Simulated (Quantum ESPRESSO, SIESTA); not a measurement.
# zincblende ZnSe: pressure against volume, fitted and tested on a withheld row

System: zincblende ZnSe, 1 Zn and 1 Se in the cell, space group F-43m.

Method: Kohn-Sham DFT, PBEsol, GBRV 1.5 ultrasoft pseudopotentials, plane waves (Quantum ESPRESSO 7.5). Settings shared by all rows: setting pp gbrv-pbesol-1.5, setting xc PBEsol, setting ecut 45, setting ecutrho 270, setting stress on, setting alpha 0.7, setting mix plain, setting width 0.01, setting sym 1, setting ε 1.00e-8, setting k (7, 7, 7), 7×7×7 k-mesh.

Each row is one run; the cell is scaled evenly and the fractional positions agree within 0.0002.

The table, with one value held back (times on 2 MPI ranks of Arm Neoverse V2, shared host):

| volume (Å³/atom) | pressure (GPa) | time |
| --- | --- | --- |
| 21.749 | 1.718 | 4.5 s |
| 22.221 | 0.167 | 6 s |
| 22.694 | -1.196 | 6.1 s |
| 23.167 | -2.432 | 6.1 s |
| 23.64 | -3.450 | 6.6 s |
| 24.113 | -4.359 | 6.5 s |
| 24.586 | -5.189 | 7.2 s |
| 25.058 | -5.936 | 7.2 s |
| 25.531 | ? | 7.4 s |

Q: Choose a law, fit it, and give the withheld pressure (volume = 25.531 Å³/atom).

**Law.** The bulk modulus is B = −dP/d ln V, and it changes with volume, so the pressure is fitted as a parabola in u = ln(V/23.64). In symbols, P = c0 + c1 u + c2 u², with pressure in GPa.

**Fit.** Least squares on 8 rows gives c0 = -3.46362, c1 = -50.094 and c2 = 141.455.

| volume (Å³/atom) | u | computed | fit | computed − fit |
| --- | --- | --- | --- | --- |
| 21.749 | -0.083372 | 1.718 | 1.6961 | 0.0219 |
| 22.221 | -0.061902 | 0.167 | 0.1794 | -0.0124 |
| 22.694 | -0.04084 | -1.196 | -1.1819 | -0.0141 |
| 23.167 | -0.020211 | -2.432 | -2.3934 | -0.0386 |
| 23.64 | 0 | -3.450 | -3.4636 | 0.0136 |
| 24.113 | 0.019811 | -4.359 | -4.4005 | 0.0415 |
| 24.586 | 0.039237 | -5.189 | -5.2114 | 0.0224 |
| 25.058 | 0.058253 | -5.936 | -5.9017 | -0.0343 |

At V = 23.64, where u = 0, the slope gives B = −dP/d ln V = 50.1 GPa. The fit crosses zero pressure at u = -0.0592, V = 22.28 Å³/atom.

**Prediction.** At volume = 25.531 Å³/atom, u = 0.076953, so the law predicts -6.4808 GPa. The computed value is -6.517 GPa, 0.0362 below the prediction (0.6 % of it). The row lies beyond the fitted rows, so this is an extrapolation. The miss is 1.3 times the rms residual of the fit, 0.0272.

[Hosts, paths, dates, database ids (printed as entryN), source tags and the programs' standing remarks are cut or masked in the printed files.]
